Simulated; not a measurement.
## What other settings do to the phonons of AlBiSe3 (model cell, started as cubic perovskite with Al in the octahedra)

Aim: a phonon run on AlBiSe3 (model cell, started as cubic perovskite with Al in the octahedra) at the usual settings, then tests of other inputs against it.

Main program and level: unnamed code; DFT PBEsol, scalar-relativistic, plane waves, PAW.

The structure was built from a prototype and need not be the compound's stable phase.

**1. The starting structure**

It takes space group Pm-3m (No. 221, cubic). Conventional cell: a = 4.853 Å, b = 4.853 Å, c = 4.853 Å, α = 90.00°, β = 90.00°, γ = 90.00°. Bi has 12 Se at 3.43 Å nearest. Al has 6 Se at 2.43 Å nearest. Nearest to Se lie 2 Al at 2.43 Å and 4 Bi at 3.43 Å. Farther neighbours and most contacts between anions are not listed.

**2. Phonons on a q mesh**

The cell comes from relaxations at this level that are not shown. Stability and thermal properties need the whole zone. Linear response on a 2×2×2 q mesh gives force constants as far as a supercell of that size would.

input.yaml

```yaml
crystal:
  lattice:
    - [4.8529979444, 0.0, 0.0]
    - [0.0, 4.8529979444, 0.0]
    - [0.0, 0.0, 4.8529979444]
  atoms:
    - { symbol: Bi, position: [0.0, 0.0, 0.0] }
    - { symbol: Al, position: [0.5, 0.5, 0.5] }
    - { symbol: Se, position: [0.5, 0.5, 0.0] }
    - { symbol: Se, position: [0.5, 0.0, 0.5] }
    - { symbol: Se, position: [0.0, 0.5, 0.5] }
kpoints:
  mp_grid: { grid: [6, 6, 6] }
hamiltonian:
  xc: pbesol
scf:
  occupations: { method: methfessel_paxton, width: 0.15 }
output:
  eigenvalues: true
phonons:
  method: dfpt
  qmesh: [2, 2, 2]
  temperatures: { t_max: 1000, t_step: 50 }
  qpath:
    path:
      - [[0.0, 0.0, 0.0], [0.0, 0.5, 0.0], [0.5, 0.5, 0.0], [0.0, 0.0, 0.0], [0.5, 0.5, 0.5], [0.0, 0.5, 0.0]]
      - [[0.5, 0.5, 0.5], [0.5, 0.5, 0.0]]
    npoints: 10
```

The run is started by

```console
$ dft run input.yaml --threads 8 --pin off --max-ram 14336MiB --backend cpu --events-out ev --progress --plain --runs-dir out
```

Numbers of over 12 decimals in the logs are rounded to 6 here.

The program printed:

```text
Engine: dft, x86_64-unknown-linux-gnu
Pseudopotentials: kind: paw
Pseudopotential: Bi, paw, valence charge 15, recommended cutoff 420 eV (normal), Bi.paw
Pseudopotential: Al, paw, valence charge 3, recommended cutoff 420 eV (normal), Al.paw
Pseudopotential: Se, paw, valence charge 16, recommended cutoff 420 eV (normal), Se.paw
Functional definition: PBEsol
  exchange = pbesol_x
  correlation = pbesol_c
Crystal: 5 atoms, lattice volume = 114.296 Å³
Basis set: ecut = 420 eV, 2205 PW (Γ), exchange–correlation on 72×72×72 points (8 copies of the dense FFT grid, shifted against one another)
Bands: 40, of which v1, the nominal top of the filled ones, is band 33 counted from 1 (32 counted from 0)
Symmetry: 48 space group operations
k-points: 20 of 216
Non-local potential: Bi, projectors of the file, l = 0: 2, l = 1: 2, l = 2: 2, l = 3: 2
Non-local potential: Al, projectors of the file, l = 0: 2, l = 1: 2, l = 2: 1
Non-local potential: Se, projectors of the file, l = 0: 2, l = 1: 2, l = 2: 3, l = 3: 1
PAW form: soft (Blöchl's): semilocal exchange-correlation on the pseudo side does not see the compensation charge
PAW frozen core: Bi, regenerated for the run's functional, and the local potential with it (the file was generated under x = pbe(κ = 0.804, μ = 0.219515), c = pbe(β = 0.066725))
PAW frozen core: Al, regenerated for the run's functional, and the local potential with it (the file was generated under x = pbe(κ = 0.804, μ = 0.219515), c = pbe(β = 0.066725))
PAW frozen core: Se, regenerated for the run's functional, and the local potential with it (the file was generated under x = pbe(κ = 0.804, μ = 0.219515), c = pbe(β = 0.066725))
PAW one-centre angular grid: Bi, 590 points (default); XC on 64 Gauss nodes
PAW one-centre angular grid: Al, 110 points (default); XC on 64 Gauss nodes
PAW one-centre angular grid: Se, 590 points (default); XC on 64 Gauss nodes
Initial density: superposition of atomic densities (neutral atoms: chi_scale 0, normalization atom), corrected by the library's trained network
Initial wavefunctions: pseudopotential atomic-orbital guess
Functional: x = pbesol(κ = 0.804, μ = 0.123457), c = pbesol(β = 0.046)
SCF iter   1: F=—  HF=-29039.935165 eV  |F-HF|=—  |Δ(HF+E_count)|=         —  Δρ=5.01e-3  dr2=7.10e-2  ethr=1.77e-3  ⟨swp⟩=7.8  Hψ=3297  notcnv=0
preconditioner: auto → Kerker (q_TF=auto, 2.490 Å⁻¹)  [metal: Δε(μ)=0.011 eV  Ē_g=9.442 eV  σ=0.150 eV  W_gap=0.06  n_scr=26 (ndim 8)  ℏωp=17.7 eV  f_vac=0.000  D(μ)=5.38/eV (n_scr^D=56)]
SCF iter   2: F=—  HF=-29039.921775 eV  |F-HF|=—  |Δ(HF+E_count)|=   1.34e-2  S|Δr|=    0.00e0  Δρ=2.42e-3  dr2=1.46e-2  ethr=1.08e-4  ⟨swp⟩=1.0  Hψ=960  notcnv=0
SCF iter   3: F=—  HF=-29039.918536 eV  |F-HF|=—  |Δ(HF+E_count)|=   3.24e-3  S|Δr|=    0.00e0  Δρ=9.74e-4  dr2=2.87e-3  ethr=2.22e-5  ⟨swp⟩=1.9  Hψ=1068  notcnv=0
SCF iter   4: F=—  HF=-29039.917810 eV  |F-HF|=—  |Δ(HF+E_count)|=   7.26e-4  S|Δr|=    0.00e0  Δρ=3.33e-4  dr2=2.85e-4  ethr=4.35e-6  ⟨swp⟩=2.0  Hψ=1010  notcnv=0
SCF iter   5: F=—  HF=-29039.917726 eV  |F-HF|=—  |Δ(HF+E_count)|=   8.40e-5  S|Δr|=    0.00e0  Δρ=1.17e-4  dr2=1.81e-5  ethr=4.32e-7  ⟨swp⟩=2.5  Hψ=1442  notcnv=0
SCF iter   6: F=—  HF=-29039.917716 eV  |F-HF|=—  |Δ(HF+E_count)|=   1.02e-5  S|Δr|=    0.00e0  Δρ=4.20e-5  dr2=2.90e-6  ethr=2.74e-8  ⟨swp⟩=2.0  Hψ=1433  notcnv=0
SCF iter   7: F=—  HF=-29039.917709 eV  |F-HF|=—  |Δ(HF+E_count)|=   6.83e-6  S|Δr|=    0.00e0  Δρ=1.21e-5  dr2=1.99e-7  ethr=4.39e-9  ⟨swp⟩=2.1  Hψ=984  notcnv=0
SCF iter   8: F=—  HF=-29039.917709 eV  |F-HF|=—  |Δ(HF+E_count)|=   4.68e-8  S|Δr|=    0.00e0  Δρ=3.50e-6  dr2=1.97e-8  ethr=3.02e-10  ⟨swp⟩=2.0  Hψ=1432  notcnv=0
SCF iter   9: F=—  HF=-29039.917709 eV  |F-HF|=—  |Δ(HF+E_count)|=   2.67e-9  S|Δr|=    0.00e0  Δρ=7.88e-7  dr2=6.96e-10  ethr=2.98e-11  ⟨swp⟩=2.0  Hψ=1433  notcnv=0
SCF iter  10: F=—  HF=-29039.917709 eV  |F-HF|=—  |Δ(HF+E_count)|=  4.00e-11  S|Δr|=    0.00e0  Δρ=1.16e-7  dr2=1.58e-11  ethr=1.06e-12  ⟨swp⟩=2.0  Hψ=903  notcnv=0
SCF iter  11: F=-29039.917709 eV  HF=-29039.917709 eV  |F-HF|=1.46e-11  |Δ(HF+E_count)|=  3.64e-12  S|Δr|=    0.00e0  Δρ=2.37e-8  dr2=5.51e-13  ethr=1.00e-12  ⟨swp⟩=10.7  Hψ=3733  notcnv=0
SCF 1 converged in 11 iterations: F = -29039.917709 eV  dr2 = 5.51e-13
  greatest PAW one-centre occupation: 1.000 electrons in one spin orbital (limit 2), on the Se atom at site 2 (counted from 0), in its partial waves of l = 2
Initial density: read from a saved state, or passed on in memory by an earlier SCF of this step, an earlier step, the calling program or the single point that the run made first
iter 1 solved again at ethr=1.47e-7 eV; its pass at ethr=3.10e-3 eV (dr2=9.73e-5 eV) is discarded
SCF iter   1: F=—  HF=-29039.917710 eV  |F-HF|=—  |Δ(HF+E_count)|=         —  Δρ=1.74e-6  dr2=2.31e-9  ethr=1.47e-7  ⟨swp⟩=3.0  Hψ=5117  notcnv=0
eigensolver tolerance schedule: the retry pair's looser diagonalisation over-reported the residual by 42147.95 of it (diagonalisation noise at an unbounded share of the residual, at the tolerance the schedule requests for it); recorded, not acted on — ethr = c·dr2/N_el stays at c = 1.0e-1
preconditioner: auto → Kerker (q_TF=auto, 2.490 Å⁻¹)  [metal: Δε(μ)=0.023 eV  Ē_g=9.464 eV  σ=0.150 eV  W_gap=0.13  n_scr=26 (ndim 8)  ℏωp=17.7 eV  f_vac=0.000  D(μ)=4.90/eV (n_scr^D=32)]
SCF iter   2: F=—  HF=-29039.917709 eV  |F-HF|=—  |Δ(HF+E_count)|=   7.98e-7  S|Δr|=    0.00e0  Δρ=9.73e-7  dr2=7.96e-10  ethr=3.50e-12  ⟨swp⟩=4.0  Hψ=2424  notcnv=0
SCF iter   3: F=—  HF=-29039.917709 eV  |F-HF|=—  |Δ(HF+E_count)|=  2.51e-10  S|Δr|=    0.00e0  Δρ=6.23e-7  dr2=3.02e-10  ethr=1.21e-12  ⟨swp⟩=2.0  Hψ=1018  notcnv=0
SCF iter   4: F=—  HF=-29039.917709 eV  |F-HF|=—  |Δ(HF+E_count)|=  1.09e-10  S|Δr|=    0.00e0  Δρ=3.60e-7  dr2=9.84e-11  ethr=1.00e-12  ⟨swp⟩=2.0  Hψ=820  notcnv=0
SCF iter   5: F=—  HF=-29039.917709 eV  |F-HF|=—  |Δ(HF+E_count)|=  2.91e-11  S|Δr|=    0.00e0  Δρ=2.65e-7  dr2=5.35e-11  ethr=1.00e-12  ⟨swp⟩=1.0  Hψ=800  notcnv=0
SCF iter   6: F=—  HF=-29039.917709 eV  |F-HF|=—  |Δ(HF+E_count)|=  7.28e-12  S|Δr|=    0.00e0  Δρ=2.01e-7  dr2=3.11e-11  ethr=1.00e-12  ⟨swp⟩=1.0  Hψ=800  notcnv=0
SCF iter   7: F=—  HF=-29039.917709 eV  |F-HF|=—  |Δ(HF+E_count)|=  3.64e-12  S|Δr|=    0.00e0  Δρ=1.64e-7  dr2=2.07e-11  ethr=1.00e-12  ⟨swp⟩=1.0  Hψ=800  notcnv=0
SCF iter   8: F=-29039.917709 eV  HF=-29039.917709 eV  |F-HF|=1.46e-11  |Δ(HF+E_count)|=  7.28e-12  S|Δr|=    0.00e0  Δρ=1.10e-7  dr2=9.35e-12  ethr=1.00e-12  ⟨swp⟩=2.0  Hψ=1716  notcnv=0
SCF 2 converged in 8 iterations: F = -29039.917709 eV  dr2 = 9.35e-12
  greatest PAW one-centre occupation: 1.000 electrons in one spin orbital (limit 2), on the Se atom at site 3 (counted from 0), in its partial waves of l = 2
phonons: the bands overlap, so this run is a metal and interpolates without the dipole-dipole term. If the crystal is really an insulator or semiconductor, its LO-TO splitting is missing
NSCF: frozen V_eff on 20 k-points
WARN: eigensolver did not converge in 5 slots of this pass, the one above among them; of largest residual over every band (k=9): 1 band(s) unlocked (lowest unlocked band 39, counted from 0; max residual 1.01e-5 eV among the unlocked bands, 1.01e-5 eV over every band); of lowest unlocked band (k=3): band 39
NSCF: frozen V_eff on 64 k-points
DFPT response loops at q = (0, 0, 0) (fractional): preconditioner auto → Kerker (q_TF=auto, 2.490 Å⁻¹) (partly filled bands, converged f_vac=0.000); β = 1.00, the filter's whole step (`scf.mixing.beta` (0.50) is not read by the response loops under this deck's `scf.mixing.preconditioner`; to damp them name `kerker` or `kerker_dos`, under which they read `scf.mixing.beta`, and type it under 1.00, their step now; both keys bind the ground state too); Broyden in place of MSR1
NSCF: frozen V_eff on 128 k-points
DFPT response loops at q = (0, 0, -0.5) (fractional): mixed as the last ones told, above
NSCF: frozen V_eff on 128 k-points
DFPT response loops at q = (0, -0.5, -0.5) (fractional): mixed as the last ones told, above
NSCF: frozen V_eff on 128 k-points
DFPT response loops at q = (-0.5, -0.5, -0.5) (fractional): mixed as the last ones told, above
SCF converged after 11 iterations
Stability not checked: this state was not tested for a lower state beside it, because cold or Methfessel-Paxton smearing, or corrected tetrahedra, fill the levels in a way that the test cannot read (fill_not_monotonic; see scf.lower_state_search)
Free energy (F): -29039.917709 eV
Harris-Foulkes:  -29039.917709 eV  (|F-HF|=1.46e-11)
Internal energy: -29039.910506 eV  (E = F + TS)
E sigma→0 (E₀):  -29039.915908 eV
Entropy (-TS):   -0.007203 eV (-1.441 meV/atom)
Fermi energy:    9.644740 eV
--- Per-component energies (eV) ---
  E_band       = -1174.461864
  E_kinetic    = 682.989307
  E_local      = -8483.846022  (includes V_loc(G=0)·N_el)
  E_nonlocal   = -1205.257230
  E_hartree    = 3968.831015
  E_xc         = -500.818467
  E_vxc        = -469.016174  (∫ρ·V_xc dr)
  E_paw        = -16567.176994  (= ΣΔE_a)
  E_vpaw       = 363.008484  (= ΣTr[D̂ρ^β])
  E_aug_tail   = -0.002220  (compensation charges beyond the density's cutoff)
  E_ewald      = -6937.764137
  E_core_change = 3.134243  (= ΣΔE_core)
  E_smearing   = -0.007203  (= −TS)
  E_closure    = -0.000000  (closes the sum)
  Σ components = -29039.917709   (vs F -29039.917709, Δ=0.00e0)
--- Band table (eV; the first three rows and the last of 20) ---
  k-point 0: bands = [... 29 lower, 8.0163, 8.4421, 8.4421, 8.4421, 9.2051, 12.3301, 12.3301, 12.3301, ... 3 higher]
  k-point 1: bands = [... 29 lower, 7.7143, 8.2330, 8.4088, 8.4088, 10.2473, 11.4678, 11.9839, 11.9839, ... 3 higher]
  k-point 2: bands = [... 29 lower, 7.2000, 7.8771, 8.6378, 8.6378, 9.9542, 11.3348, 11.3348, 11.8713, ... 3 higher]
  k-point 19: bands = [... 29 lower, 8.3475, 10.1543, 10.1543, 10.1543, 12.2596, 12.2596, 12.2596, 13.3877, ... 3 higher]
--- Phonons (Γ-DFPT): 4 representative perturbations + reference (Σ response iterations 12) ---
  ASR residual: 1.147e-4 → 0.000e0 eV/Å²; symmetrization residual: 9.358e-6 eV/Å²
  ASR residual per site (eV/Å²): 9.41e-6 1.15e-4 5.77e-6 5.77e-6 5.77e-6
  Γ frequencies (cm⁻¹): -114.15 -114.15 -114.15 -110.21 -110.21 -110.21 0.00 0.00 0.00 49.33 49.33 49.33 339.85 339.85 339.85
--- Phonons (arbitrary-q DFPT): 4 irreducible q on the 2×2×2 mesh ---
  q = [0.0000, 0.0000, 0.0000] (star 1, of the zone-centre solve; hermiticity 1.42e-6, symmetrization 4.65e-12): -114.15 -114.15 -114.15 -110.21 -110.21 -110.21 -0.00 0.00 0.00 49.33 49.33 49.33 339.85 339.85 339.85
  q = [0.0000, 0.0000, -0.5000] (star 3, 9 solved perturbations in 504 linear systems a pass and spin channel, the states on 64 of 216 k-point pairs; hermiticity 1.75e-6, symmetrization 2.00e-12): -143.83 -101.97 -101.97 -101.53 -101.53 -31.39 -27.15 19.80 19.80 70.98 70.98 223.40 303.43 339.02 339.02
  q = [0.0000, -0.5000, -0.5000] (star 3, 9 solved perturbations in 504 linear systems a pass and spin channel, the states on 64 of 216 k-point pairs; hermiticity 1.58e-6, symmetrization 6.38e-13): -156.88 -122.61 -122.61 -77.88 -77.88 -39.03 32.85 32.85 69.60 97.19 191.61 243.59 308.72 308.72 341.03
  q = [-0.5000, -0.5000, -0.5000] (star 1, 4 solved perturbations in 184 linear systems a pass and spin channel, the states on 64 of 216 k-point pairs; hermiticity 1.00e-6, symmetrization 6.45e-12): -148.03 -148.03 -148.03 -90.75 -90.75 -90.75 77.03 77.03 77.03 189.37 189.37 261.01 319.76 319.76 319.76
  sum rule: each row above includes the acoustic sum rule's correction from the zone centre's row sums; it moved no ω² by more than (1.08 cm⁻¹)²
  mesh force constants: q→R imaginary residual 7.26e-18; ASR residual 1.147e-4 → 0.000e0 eV/Å²; symmetrization residual 2.132e-14 eV/Å²
  interpolated dispersion: 62 rows × 15 modes
  density of states and harmonic sums: on the 14×14×14 q-mesh, interpolated from the force constants of a 2×2×2 supercell (no non-analytic term)
  largest difference from the sums on the solved wave vectors: F 6.81e-2 eV, S 1.10e-4 and C_V 4.17e-5 eV/K
  zero-point energy: 0.096369 eV/cell   skipped modes (ω ≤ 0): 752, of them read as no rigid motion or as one in doubt: 749 (6.265e0 modes/cell left out, lowest -156.88 cm⁻¹)   left out of the sums: 4.18e-1 of the cell's modes: C_V's classical limit lies that fraction below 3 k_B per atom; for a crystal, a wire or a layer, F and S can be off by more, and a phonons.interpolated_qmesh denser along its periods is the remedy for the sampling
```

Wall time 1.7 min (8 threads of Intel Xeon 6975P-C (Granite Rapids), shared host); peak memory 1.4 GiB; 8.2 min of CPU time.

Numbers from this step:

| Item | Value |
| --- | --- |
| volume per atom | 22.86 Å³ |
| gap on the k-mesh | 0 eV |
| sum-rule residual before enforcement | 1.15e-4 eV/Å² |
| lowest frequency on the path | -156.9 cm⁻¹ |
| point group | m-3m |
| highest frequency on the path or at a solved wavevector | 341.0 cm⁻¹ |
| highest optical mode at the zone centre (no LO-TO term) | 339.9 cm⁻¹ |
| lowest optical zone-centre mode | -114.2 cm⁻¹ |
| lowest mode on the q mesh (acoustic modes at Γ apart) | -156.9 cm⁻¹ |

Frequencies (cm⁻¹) solved at each irreducible wavevector; negative means imaginary. Frequencies by wavevector, by row:

| q in reciprocal lattice units | star | mode 1 | mode 2 | mode 3 | mode 4 | mode 13 | mode 14 | mode 15 |
| --- | --- | --- | --- | --- | --- | --- | --- | --- |
| 0 0 0 | 1 | -114.2 | -114.2 | -114.2 | -110.2 | 339.9 | 339.9 | 339.9 |
| 0 0 -0.5 | 3 | -143.8 | -102 | -102 | -101.5 | 303.4 | 339 | 339 |
| 0 -0.5 -0.5 | 3 | -156.9 | -122.6 | -122.6 | -77.9 | 308.7 | 308.7 | 341 |
| -0.5 -0.5 -0.5 | 1 | -148 | -148 | -148 | -90.8 | 319.8 | 319.8 | 319.8 |

Symmetry leaves 4 wavevectors to solve. The lowest mode among them, the acoustic zeros apart, lies at q = (0, -0.5, -0.5) and is imaginary, 156.9i cm⁻¹, so the energy falls along it.

**3. Test: first element's mass doubled**

The change under test: first element's mass doubled. Force constants stay, and frequencies scale with the masses.

Edit input.yaml of step 2 so:

```diff
@@ -28 +28,2 @@
     npoints: 10
+  masses: [{ species: Bi, mass: 417.961 }]
```

The program printed:

```text
[...]
Crystal: 5 atoms, lattice volume = 114.296 Å³
Basis set: ecut = 420 eV, 2205 PW (Γ), exchange–correlation on 72×72×72 points (8 copies of the dense FFT grid, shifted against one another)
Bands: 40, of which v1, the nominal top of the filled ones, is band 33 counted from 1 (32 counted from 0)
Symmetry: 48 space group operations
k-points: 20 of 216
[...]
SCF iter   1: F=—  HF=-29039.935165 eV  |F-HF|=—  |Δ(HF+E_count)|=         —  Δρ=5.01e-3  dr2=7.10e-2  ethr=1.77e-3  ⟨swp⟩=7.8  Hψ=3297  notcnv=0
[...]
SCF iter  11: F=-29039.917709 eV  HF=-29039.917709 eV  |F-HF|=1.46e-11  |Δ(HF+E_count)|=  3.64e-12  S|Δr|=    0.00e0  Δρ=2.37e-8  dr2=5.51e-13  ethr=1.00e-12  ⟨swp⟩=10.7  Hψ=3733  notcnv=0
SCF 1 converged in 11 iterations: F = -29039.917709 eV  dr2 = 5.51e-13
[...]
SCF iter   8: F=-29039.917709 eV  HF=-29039.917709 eV  |F-HF|=1.46e-11  |Δ(HF+E_count)|=  7.28e-12  S|Δr|=    0.00e0  Δρ=1.10e-7  dr2=9.35e-12  ethr=1.00e-12  ⟨swp⟩=2.0  Hψ=1716  notcnv=0
SCF 2 converged in 8 iterations: F = -29039.917709 eV  dr2 = 9.35e-12
[...]
NSCF: frozen V_eff on 20 k-points
[...]
SCF converged after 11 iterations
[...]
Free energy (F): -29039.917709 eV
[...]
Internal energy: -29039.910506 eV  (E = F + TS)
E sigma→0 (E₀):  -29039.915908 eV
Entropy (-TS):   -0.007203 eV (-1.441 meV/atom)
Fermi energy:    9.644740 eV
[...]
--- Band table (eV; the first three rows and the last of 20) ---
  k-point 0: bands = [... 29 lower, 8.0163, 8.4421, 8.4421, 8.4421, 9.2051, 12.3301, 12.3301, 12.3301, ... 3 higher]
  k-point 1: bands = [... 29 lower, 7.7143, 8.2330, 8.4088, 8.4088, 10.2473, 11.4678, 11.9839, 11.9839, ... 3 higher]
  k-point 2: bands = [... 29 lower, 7.2000, 7.8771, 8.6378, 8.6378, 9.9542, 11.3348, 11.3348, 11.8713, ... 3 higher]
  k-point 19: bands = [... 29 lower, 8.3475, 10.1543, 10.1543, 10.1543, 12.2596, 12.2596, 12.2596, 13.3877, ... 3 higher]
[...]
ASR residual: 1.147e-4 → 0.000e0 eV/Å²; symmetrization residual: 9.358e-6 eV/Å²
  ASR residual per site (eV/Å²): 9.41e-6 1.15e-4 5.77e-6 5.77e-6 5.77e-6
[...]
--- Phonons (arbitrary-q DFPT): 4 irreducible q on the 2×2×2 mesh ---
[...]
interpolated dispersion: 62 rows × 15 modes
[...]
```

Elapsed: 56 s, on 8 threads; peak memory 1.4 GiB.

This step gave:

| Property | Result |
| --- | --- |
| highest optical mode at the zone centre (no LO-TO term) | 339.8 cm⁻¹ |

Frequencies (cm⁻¹) solved at each irreducible wavevector; negative means imaginary. Frequencies by wavevector, by row:

| q in reciprocal lattice units | star | mode 1 | mode 2 | mode 3 | mode 4 | mode 13 | mode 14 | mode 15 |
| --- | --- | --- | --- | --- | --- | --- | --- | --- |
| 0 0 0 | 1 | -114.2 | -114.2 | -114.2 | -97.9 | 339.8 | 339.8 | 339.8 |
| 0 0 -0.5 | 3 | -143.8 | -102 | -102 | -90.6 | 303.4 | 339 | 339 |
| 0 -0.5 -0.5 | 3 | -156.9 | -113 | -113 | -77.9 | 308.5 | 308.5 | 341 |
| -0.5 -0.5 -0.5 | 1 | -148 | -148 | -148 | -70.5 | 319.8 | 319.8 | 319.8 |

With first element's mass doubled the modes on the same q mesh, paired by rank, move by up to 20.3 cm⁻¹.

(Part 1 of 2 ends here.)

[Logs are printed without paths, hosts, clocks, repeated set-up lines and the standing remarks that a program may print on its own settings, such as how far it seeks lower states.]

[Hosts, paths, dates, database ids (printed as entryN), source tags and the programs' standing remarks are cut or masked in the printed files.]
